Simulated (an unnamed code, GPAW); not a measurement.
**2H-MoOS bilayer, AA: simulated STM images**

What would a tunnelling microscope show on 2H-MoOS bilayer, AA?

Main program and level: GPAW 26.7.0 and the unnamed code; unnamed-code plane waves; layer without images along its normal, relaxation of atoms and in-plane cell, with D3(BJ) dispersion, in the first sound run; inputs show where later runs differ.

## (1) Set-up

The cell holds 6 atoms: 2 S, 2 Mo and 2 O. Cell: a = 3.004 Å, b = 3.004 Å, c = 24.674 Å, α = 90.0°, β = 90.0°, γ = 120.0°. Regions: layer 1: 2H-MoOS, 3 atoms (1 S, 1 Mo and 1 O); layer 2: 2H-MoOS, 3 atoms (1 S, 1 Mo and 1 O). Vacuum lies along c.

## (2) Relaxing the atoms

Forces are removed first; all later runs use this geometry.

Contents of input.yaml:

```yaml
crystal:
  lattice:
    - [3.003852, 0.0, 0.0]
    - [-1.501926, 2.6014121412, 0.0]
    - [0.0, 0.0, 24.673631787]
  atoms:
    - { symbol: S, position: [0.3333333333, 0.6666666667, 0.3242327708] }
    - { symbol: Mo, position: [0.0, 0.0, 0.3947141053] }
    - { symbol: O, position: [0.3333333333, 0.6666666667, 0.4402195829] }
    - { symbol: S, position: [0.3333333333, 0.6666666667, 0.5597804171] }
    - { symbol: Mo, position: [0.0, 0.0, 0.6302617515] }
    - { symbol: O, position: [0.3333333333, 0.6666666667, 0.6757672292] }
  periodic: [true, true, false]
kpoints:
  mp_grid: { grid: [12, 12, 1] }
hamiltonian:
  xc: pbe
  dispersion: d3bj
scf:
  occupations: { method: fermi_dirac, width: 0.05 }
relax:
  f_tol: 0.01
  max_steps: 90
  cell: {}
```

Command:

```bash
$ dft run input.yaml --threads 4 --pin off --max-ram 8192MiB --backend cpu --events-out ev --progress --plain --runs-dir out
```

Numbers of over 12 decimals in the logs are rounded to 6 here.

The log of the run:

```text
Warning: crystal.periodic: the lattice vector that does not repeat stood 0.000° off the slab's normal, 24.674 Å along it as the deck builds it. The run solves the slab on a vector along the normal, 41.147 Å long, with every atom where it was (on the deck's vector they left 16.00 Å outside them, and the widest stretch free of ions among them is 2.95 Å). A fractional position that the run reports is one of the run's ce [...]
crystal.periodic: the lattice vector that does not repeat stood 0.000° off the slab's normal, 24.674 Å along it as the deck builds it. The run solves the slab on a vector along the normal, 41.147 Å long, with every atom where it was (on the deck's vector they left 16.00 Å outside them, and the widest stretch free of ions among them is 2.95 Å). A fractional position that the run reports is one of the run's cell, which [...]
Engine: dft, x86_64-unknown-linux-gnu
Pseudopotentials: kind: paw
Pseudopotential: S, paw, valence charge 6, recommended cutoff 420 eV (normal), S.paw
Pseudopotential: Mo, paw, valence charge 14, recommended cutoff 420 eV (normal), Mo.paw
Pseudopotential: O, paw, valence charge 6, recommended cutoff 420 eV (normal), O.paw
Functional definition: PBE
  parameter kappa = 0.804
  parameter beta = 0.066725
  exchange = pbe_x(kappa = kappa, mu = beta*pi^2/3)
  correlation = pbe_c(beta = beta)
Crystal: 6 atoms, lattice volume = 321.535 Å³
Basis set: ecut = 420 eV, 6077 PW (Γ), exchange–correlation on 48×48×576 points (8 copies of the dense FFT grid, shifted against one another)
Bands: 32, of which v1, the nominal top of the filled ones, is band 26 counted from 1 (25 counted from 0)
Symmetry: 6 space group operations
Space group: P3m1 (ITA 156), of the structure as read, at distance tolerance 6.9e-5 Å
k-points: 19 of 144 (time reversal used)
Non-local potential: S, projectors of the file, l = 0: 2, l = 1: 2, l = 2: 2
Non-local potential: Mo, projectors of the file, l = 0: 3, l = 1: 2, l = 2: 2, l = 3: 1
Non-local potential: O, projectors of the file, l = 0: 2, l = 1: 2, l = 2: 1
PAW form: soft (Blöchl's): semilocal exchange-correlation on the pseudo side does not see the compensation charge
PAW one-centre angular grid: S, 110 points (default); XC on 64 Gauss nodes
PAW one-centre angular grid: Mo, 590 points (default); XC on 64 Gauss nodes
PAW one-centre angular grid: O, 110 points (default); XC on 64 Gauss nodes
Initial density: superposition of atomic densities (neutral atoms: chi_scale 0, normalization atom), corrected by the library's trained network
Initial wavefunctions: pseudopotential atomic-orbital guess
Functional: x = pbe(κ = 0.804, μ = 0.219515), c = pbe(β = 0.066725)
SCF iter   1: F=—  HF=-12855.337492 eV  |F-HF|=—  |Δ(HF+E_count)|=         —  Δρ=5.22e-3  dr2=6.21e-1  ethr=1.77e-3  ⟨swp⟩=15.1  Hψ=4773  notcnv=0
preconditioner: auto → LDOS  [insulator: Δε(μ)=0.300 eV  Ē_g=8.747 eV  σ=0.050 eV  W_gap=0.90  n_scr=26 (ndim 8)  ℏωp=12.4 eV  f_vac=0.711  D(μ)=0.05/eV (n_scr^D=2)  ε∞_Penn≈3.0  β→1.0]
SCF iter   2: F=—  HF=-12855.711015 eV  |F-HF|=—  |Δ(HF+E_count)|=   3.74e-1  Δρ=1.47e-2  dr2=5.59e0  ethr=1.19e-3  ⟨swp⟩=4.9  Hψ=1507  notcnv=0  recentre
SCF iter   3: F=—  HF=-12855.309241 eV  |F-HF|=—  |Δ(HF+E_count)|=   4.02e-1  Δρ=3.32e-3  dr2=3.54e-1  ethr=1.19e-3  ⟨swp⟩=4.4  Hψ=1464  notcnv=0
SCF iter   4: F=—  HF=-12855.291189 eV  |F-HF|=—  |Δ(HF+E_count)|=   1.81e-2  Δρ=3.70e-3  dr2=3.81e-1  ethr=6.81e-4  ⟨swp⟩=3.7  Hψ=1138  notcnv=0  defer=1
SCF iter   5: F=—  HF=-12855.262306 eV  |F-HF|=—  |Δ(HF+E_count)|=   2.89e-2  Δρ=2.73e-3  dr2=1.92e-1  ethr=6.81e-4  ⟨swp⟩=3.5  Hψ=1225  notcnv=0
SCF iter   6: F=—  HF=-12855.254930 eV  |F-HF|=—  |Δ(HF+E_count)|=   7.38e-3  Δρ=2.02e-3  dr2=1.85e-1  ethr=3.68e-4  ⟨swp⟩=3.7  Hψ=992  notcnv=0
SCF iter   7: F=—  HF=-12855.251230 eV  |F-HF|=—  |Δ(HF+E_count)|=   3.70e-3  Δρ=8.56e-4  dr2=9.43e-3  ethr=3.55e-4  ⟨swp⟩=1.1  Hψ=673  notcnv=0
SCF iter   8: F=—  HF=-12855.253331 eV  |F-HF|=—  |Δ(HF+E_count)|=   2.10e-3  Δρ=1.43e-3  dr2=4.08e-2  ethr=1.81e-5  ⟨swp⟩=2.7  Hψ=1195  notcnv=0
SCF iter   9: F=—  HF=-12855.252844 eV  |F-HF|=—  |Δ(HF+E_count)|=   4.87e-4  Δρ=1.22e-3  dr2=5.03e-2  ethr=1.81e-5  ⟨swp⟩=1.7  Hψ=748  notcnv=0
SCF iter  10: F=—  HF=-12855.252410 eV  |F-HF|=—  |Δ(HF+E_count)|=   4.35e-4  Δρ=9.09e-4  dr2=4.15e-2  ethr=1.81e-5  ⟨swp⟩=1.5  Hψ=733  notcnv=0
SCF iter  11: F=—  HF=-12855.250893 eV  |F-HF|=—  |Δ(HF+E_count)|=   1.52e-3  Δρ=1.45e-4  dr2=4.05e-4  ethr=1.81e-5  ⟨swp⟩=1.5  Hψ=701  notcnv=0
SCF iter  12: F=—  HF=-12855.250887 eV  |F-HF|=—  |Δ(HF+E_count)|=   5.94e-6  Δρ=5.20e-5  dr2=1.46e-5  ethr=7.78e-7  ⟨swp⟩=2.7  Hψ=1034  notcnv=0
SCF iter  13: F=—  HF=-12855.251144 eV  |F-HF|=—  |Δ(HF+E_count)|=   2.57e-4  Δρ=5.79e-5  dr2=3.76e-5  ethr=2.81e-8  ⟨swp⟩=3.7  Hψ=1490  notcnv=0
SCF iter  14: F=—  HF=-12855.251140 eV  |F-HF|=—  |Δ(HF+E_count)|=   4.61e-6  Δρ=3.35e-5  dr2=7.88e-6  ethr=2.81e-8  ⟨swp⟩=2.8  Hψ=1028  notcnv=0
SCF iter  15: F=—  HF=-12855.251138 eV  |F-HF|=—  |Δ(HF+E_count)|=   1.52e-6  Δρ=7.86e-6  dr2=8.96e-7  ethr=1.52e-8  ⟨swp⟩=2.9  Hψ=1129  notcnv=0
SCF iter  16: F=—  HF=-12855.251138 eV  |F-HF|=—  |Δ(HF+E_count)|=   9.42e-8  Δρ=3.41e-6  dr2=1.21e-7  ethr=1.72e-9  ⟨swp⟩=3.3  Hψ=1225  notcnv=0
SCF iter  17: F=-12855.251138 eV  HF=-12855.251138 eV  |F-HF|=1.13e-9  |Δ(HF+E_count)|=   1.03e-7  Δρ=8.27e-7  dr2=5.46e-9  ethr=1.92e-10  ⟨swp⟩=7.1  Hψ=2897  notcnv=0
SCF 1 converged in 17 iterations: F = -12855.251138 eV  dr2 = 5.46e-9
  greatest PAW one-centre occupation: 0.998 electrons in one spin orbital (limit 2), on the Mo atom at site 1 (counted from 0), in its partial waves of l = 0
relax step   1: F+E_penalty+E_count = -12855.25113829 eV  Δ(F+E_penalty+E_count) = +0.000e0 eV  max|allowed force component| = 2.135e0 eV/Å  Δτ_max = 0.0000 Å  P = -6.343 N/m  Ω = 321.535 Å³  fix = [c, alpha, beta]  reactions: c -0.000 N/m  (17 SCF iters, dr2 threshold 1.00e-7 eV, accepted)
Crystal: 6 atoms, lattice volume = 317.180 Å³
Basis set: ecut = 420 eV, 6017 PW (Γ), exchange–correlation on 48×48×576 points (8 copies of the dense FFT grid, shifted against one another)
Initial density: handed on by an earlier stage of this run
Initial wavefunctions: those handed on with the density
iter 1 solved again at ethr=5.00e-4 eV; its pass at ethr=3.10e-3 eV (dr2=2.60e-1 eV) is discarded
SCF iter   1: F=—  HF=-12855.521801 eV  |F-HF|=—  |Δ(HF+E_count)|=         —  Δρ=1.08e-2  dr2=2.64e-1  ethr=5.00e-4  ⟨swp⟩=2.6  Hψ=5430  notcnv=0
[...]
SCF iter   4: F=—  HF=-12855.514887 eV  |F-HF|=—  |Δ(HF+E_count)|=   3.21e-3  Δρ=1.04e-3  dr2=5.50e-3  ethr=4.72e-5  ⟨swp⟩=2.3  Hψ=909  notcnv=0
SCF iter   5: F=—  HF=-12855.514250 eV  |F-HF|=—  |Δ(HF+E_count)|=   6.37e-4  Δρ=2.04e-4  dr2=4.10e-4  ethr=1.06e-5  ⟨swp⟩=2.7  Hψ=1119  notcnv=0
SCF iter   6: F=—  HF=-12855.514477 eV  |F-HF|=—  |Δ(HF+E_count)|=   2.27e-4  Δρ=5.07e-5  dr2=1.35e-5  ethr=7.88e-7  ⟨swp⟩=2.9  Hψ=1170  notcnv=0
SCF iter   7: F=—  HF=-12855.514483 eV  |F-HF|=—  |Δ(HF+E_count)|=   5.84e-6  Δρ=2.62e-5  dr2=7.12e-6  ethr=2.60e-8  ⟨swp⟩=3.7  Hψ=1381  notcnv=0
SCF iter   8: F=—  HF=-12855.514484 eV  |F-HF|=—  |Δ(HF+E_count)|=   1.72e-6  Δρ=1.32e-5  dr2=9.53e-7  ethr=1.37e-8  ⟨swp⟩=3.1  Hψ=968  notcnv=0
SCF iter   9: F=-12855.514487 eV  HF=-12855.514486 eV  |F-HF|=9.55e-7  |Δ(HF+E_count)|=   1.39e-6  Δρ=5.57e-6  dr2=7.34e-8  ethr=1.15e-9  ⟨swp⟩=6.9  Hψ=2859  notcnv=0
SCF 3 converged in 9 iterations: F = -12855.514487 eV  dr2 = 7.34e-8
relax step   3: F+E_penalty+E_count = -12855.51448683 eV  Δ(F+E_penalty+E_count) = -2.802e-2 eV  max|allowed force component| = 1.781e-1 eV/Å  Δτ_max = 0.0558 Å  P = +0.173 N/m  Ω = 315.748 Å³  energy of the carried Pulay correction = +2.815e-3 eV  fix = [c, alpha, beta]  reactions: c +0.000 N/m  (9 SCF iters, dr2 threshold 6.00e-7 eV, accepted)
[...]
relax step   4: F+E_penalty+E_count = -12855.51690285 eV  Δ(F+E_penalty+E_count) = -2.416e-3 eV  max|allowed force component| = 2.789e-2 eV/Å  Δτ_max = 0.0714 Å  P = -0.070 N/m  Ω = 316.691 Å³  energy of the carried Pulay correction = +2.353e-3 eV  fix = [c, alpha, beta]  reactions: c -0.000 N/m  (9 SCF iters, dr2 threshold 6.00e-7 eV, accepted)
[...]
relax step   5: F+E_penalty+E_count = -12855.51727470 eV  Δ(F+E_penalty+E_count) = -3.718e-4 eV  max|allowed force component| = 1.008e-2 eV/Å  Δτ_max = 0.0172 Å  P = +0.008 N/m  Ω = 316.644 Å³  energy of the carried Pulay correction = +2.375e-3 eV  fix = [c, alpha, beta]  reactions: c +0.000 N/m  (9 SCF iters, dr2 threshold 4.86e-8 eV, accepted)
[...]
relax step   6: F+E_penalty+E_count = -12855.51730678 eV  Δ(F+E_penalty+E_count) = -3.208e-5 eV  max|allowed force component| = 1.236e-3 eV/Å  Δτ_max = 0.0033 Å  P = +0.014 N/m  Ω = 316.605 Å³  energy of the carried Pulay correction = +2.395e-3 eV  fix = [c, alpha, beta]  reactions: c +0.000 N/m  (9 SCF iters, dr2 threshold 6.35e-9 eV, accepted)
Basis set: ecut = 420 eV, 6005 PW (Γ), exchange–correlation on 40×40×576 points (8 copies of the dense FFT grid, shifted against one another)
Initial wavefunctions: pseudopotential atomic-orbital guess (no wavefunctions were taken with the density)
iter 1 solved again at ethr=1.41e-7 eV; its pass at ethr=3.10e-3 eV (dr2=7.31e-5 eV) is discarded
SCF iter   1: F=—  HF=-12855.514849 eV  |F-HF|=—  |Δ(HF+E_count)|=         —  Δρ=4.79e-5  dr2=1.18e-6  ethr=1.41e-7  ⟨swp⟩=7.4  Hψ=8419  notcnv=0
preconditioner: auto → LDOS  [metal: Δε(μ)=0.123 eV  Ē_g=8.935 eV  σ=0.050 eV  W_gap=0.44  n_scr=26 (ndim 8)  ℏωp=12.5 eV  f_vac=0.709  D(μ)=0.39/eV (n_scr^D=6)  β→1.0]
SCF iter   2: F=—  HF=-12855.515067 eV  |F-HF|=—  |Δ(HF+E_count)|=   2.18e-4  Δρ=3.62e-5  dr2=4.78e-6  ethr=2.26e-9  ⟨swp⟩=4.3  Hψ=1771  notcnv=0
SCF iter   3: F=—  HF=-12855.515067 eV  |F-HF|=—  |Δ(HF+E_count)|=   4.09e-7  Δρ=3.27e-5  dr2=1.01e-5  ethr=2.26e-9  ⟨swp⟩=4.6  Hψ=1565  notcnv=0
SCF iter   4: F=—  HF=-12855.515066 eV  |F-HF|=—  |Δ(HF+E_count)|=   9.68e-7  Δρ=1.36e-5  dr2=1.00e-6  ethr=2.26e-9  ⟨swp⟩=2.6  Hψ=1032  notcnv=0
SCF iter   5: F=—  HF=-12855.515066 eV  |F-HF|=—  |Δ(HF+E_count)|=   6.81e-8  Δρ=3.40e-6  dr2=4.30e-8  ethr=1.93e-9  ⟨swp⟩=2.9  Hψ=1107  notcnv=0
SCF iter   6: F=—  HF=-12855.515066 eV  |F-HF|=—  |Δ(HF+E_count)|=   2.00e-8  Δρ=8.72e-7  dr2=3.48e-9  ethr=8.27e-11  ⟨swp⟩=3.5  Hψ=1335  notcnv=0
SCF iter   7: F=—  HF=-12855.515066 eV  |F-HF|=—  |Δ(HF+E_count)|=   3.69e-9  Δρ=4.63e-7  dr2=1.02e-9  ethr=6.69e-12  ⟨swp⟩=3.4  Hψ=1422  notcnv=0
SCF iter   8: F=—  HF=-12855.515066 eV  |F-HF|=—  |Δ(HF+E_count)|=   1.12e-9  Δρ=2.40e-7  dr2=2.02e-10  ethr=1.96e-12  ⟨swp⟩=2.9  Hψ=1040  notcnv=0
SCF iter   9: F=—  HF=-12855.515066 eV  |F-HF|=—  |Δ(HF+E_count)|=  9.62e-10  Δρ=1.07e-7  dr2=4.53e-11  ethr=1.00e-12  ⟨swp⟩=1.6  Hψ=745  notcnv=0
SCF iter  10: F=-12855.515066 eV  HF=-12855.515066 eV  |F-HF|=1.02e-10  |Δ(HF+E_count)|=  1.09e-11  Δρ=3.74e-8  dr2=3.95e-12  ethr=1.00e-12  ⟨swp⟩=10.5  Hψ=4333  notcnv=0
SCF 7 converged in 10 iterations: F = -12855.515066 eV  dr2 = 3.95e-12
relax step   7: F+E_penalty+E_count = -12855.51506637 eV  Δ(F+E_penalty+E_count) = +2.240e-3 eV  max|allowed force component| = 1.068e-3 eV/Å  Δτ_max = 0.0000 Å  P = -0.041 N/m  Ω = 316.605 Å³  fix = [c, alpha, beta]  reactions: c -0.000 N/m  stress off target by 4.15e-2 N/m on what of the cell is left free  SCF on the basis re-selected at this cell (its energy is not comparable with the rows above)  (10 SCF iters)
basis re-selected at this cell: Δ(F+E_penalty+E_count) = +2.240e-3 eV, ΔP = -0.056 N/m vs the last step (what re-selecting the basis moved, of the pressure what is left beyond the Pulay correction that the steps carried, after the strain that the cell walked since its last selection, with what the two solves' SCF thresholds leave and, on support functions, any second-order correction that the steps lacked; it is no measure of the basis error at this ecutwfc). The dense FFT grid was sized anew with the basis: this SCF ran on 20×20×288 points, the steps before it on 24×24×288, so part of this shift can come from that change (see relax.cell in the input reference). [rest of the remark cut]
SCF converged after 10 iterations
Free energy (F): -12855.515066 eV
Harris-Foulkes:  -12855.515066 eV  (|F-HF|=1.02e-10)
Internal energy: -12855.511652 eV  (E = F + TS)
E sigma→0 (E₀):  -12855.513359 eV
Entropy (-TS):   -0.003415 eV (-0.569 meV/atom)
Fermi energy:    -5.214796 eV
--- Per-component energies (eV) ---
  E_band       = -1220.963194
  E_kinetic    = 1446.707808
  E_local      = -215507.093417  (includes V_loc(G=0)·N_el)
  E_nonlocal   = 435.825816
  E_hartree    = 106796.231865
  E_xc         = -709.794919
  E_vxc        = -822.625416  (∫ρ·V_xc dr)
  E_paw        = -7917.089531  (= ΣΔE_a)
  E_vpaw       = -366.246691  (= ΣTr[D̂ρ^β])
  E_aug_tail   = 0.004949  (compensation charges beyond the density's cutoff)
  E_ewald      = 102601.341386
  E_disp       = -1.645608  (pairwise vdW)
  E_smearing   = -0.003415  (= −TS)
  E_closure    = -0.000000  (closes the sum)
  Σ components = -12855.515066   (vs F -12855.515066, Δ=0.00e0)
--- Forces (eV/Å), atoms counted from 1 ---
  atom   1  S     -0.00000000    -0.00000000     0.00000457
  atom   2  Mo    -0.00000000    -0.00000000    -0.00105020
  atom   3  O     -0.00000000    -0.00000000     0.00068709
  atom   4  S     -0.00000000    -0.00000000    -0.00001394
  atom   5  Mo    -0.00000000    -0.00000000    -0.00069465
  atom   6  O     -0.00000000    -0.00000000     0.00106848
  max |Σ_I F_I| component: 1.36e-6 eV/Å
--- 2D stress c σ (N/m, compression-positive) ---
       -0.041451      -0.000000      -0.000000
       -0.000000      -0.041451      -0.000000
       -0.000000      -0.000000      -0.000000
  P = ½ c Tr σ = -0.0415 N/m
--- Relaxed structure (6 steps of the walk, 6 accepted, 1 SCFs on fresh bases) ---
  F+E_penalty+E_count = -12855.51506637 eV   max|allowed force component| = 1.068e-3 eV/Å   (the final SCF, on the basis selected at the relaxed cell)
  cell:  # Å, volume = 316.6049 Å³
    - [2.980733, 0, 0]
    - [-1.490366, 2.581390, 0]
    - [0, 0, 41.147264]
  atoms:
    - { symbol: S, position: [0.333333, 0.666667, 0.194024] }
    - { symbol: Mo, position: [5.435177567924888e-18, -2.467162276908889e-17, 0.233638] }
    - { symbol: O, position: [0.333333, 0.666667, 0.261657] }
    - { symbol: S, position: [0.333333, 0.666667, 0.339121] }
    - { symbol: Mo, position: [1.4178461390071535e-17, -2.467162276908891e-17, 0.378746] }
    - { symbol: O, position: [0.333333, 0.666667, 0.406718] }
```

It took 27 s on 4 threads of Intel Xeon Platinum 8488C (Sapphire Rapids), shared host; peak memory 0.75 GiB; 1.7 min of CPU time.

This run has no spin polarisation, although Mo can carry a moment.

Step by step:

```tsv
step	energy less that of the first step (eV)	largest force component (eV/Å)	volume (Å³)
1	0.0000	2.1352	321.54
2	-0.2353	0.8327	317.18
3	-0.2633	0.1781	315.75
4	-0.2658	0.0279	316.69
5	-0.2661	0.0101	316.64
6	-0.2662	0.0012	316.60
7*	-0.2639	0.0011	316.60
```

Relaxation steps marked * repeat the geometry before them on a plane-wave basis chosen anew for their cell, so energy and pressure can jump there.

Forces are held to the 6 operations that the run works with; a distortion that breaks them can't arise in this run.

```tsv
cell as run	before	after	change
a (Å)	3.004	2.981	-0.8 %
b (Å)	3.004	2.981	-0.8 %
```

The atoms that moved most (Å, along periodic axes as changes of fractional coordinates times the final cell, across vacuum about the mean position):

```tsv
atom	dx	dy	dz	length
S4	0.000	0.000	0.142	0.142
Mo2	0.000	0.000	-0.125	0.125
O3	0.000	0.000	-0.095	0.095
O6	0.000	0.000	0.062	0.062
Mo5	0.000	0.000	0.034	0.034
S1	0.000	0.000	-0.016	0.016
```

The relaxed structure:

```cif
data_structure
_symmetry_space_group_name_H-M 'P 1'
_symmetry_Int_Tables_number 1
_cell_length_a 2.9807
_cell_length_b 2.9807
_cell_length_c 41.1473
_cell_angle_alpha 90.000
_cell_angle_beta 90.000
_cell_angle_gamma 120.000
_cell_volume 316.60
loop_
_atom_site_label
_atom_site_type_symbol
_atom_site_fract_x
_atom_site_fract_y
_atom_site_fract_z
_atom_site_occupancy
S1 S 0.33333 0.66667 0.19402 1
Mo2 Mo 0.00000 0.00000 0.23364 1
O3 O 0.33333 0.66667 0.26166 1
S4 S 0.33333 0.66667 0.33912 1
Mo5 Mo 0.00000 0.00000 0.37875 1
O6 O 0.33333 0.66667 0.40672 1
```

Numbers from this step:

- free energy: -12855.5151 eV
- smearing term TS: 0.003415 eV
- symmetry operations: 6

The relaxation lowered the energy of the cell by 0.264 eV.

(Part 1 of 3 ends here.)

[Logs are printed without paths, hosts, clocks, repeated set-up lines and the standing remarks that a program may print on its own settings, such as how far it seeks lower states.]

[Hosts, paths, dates, database ids (printed as entryN), source tags and the programs' standing remarks are cut or masked in the printed files.]
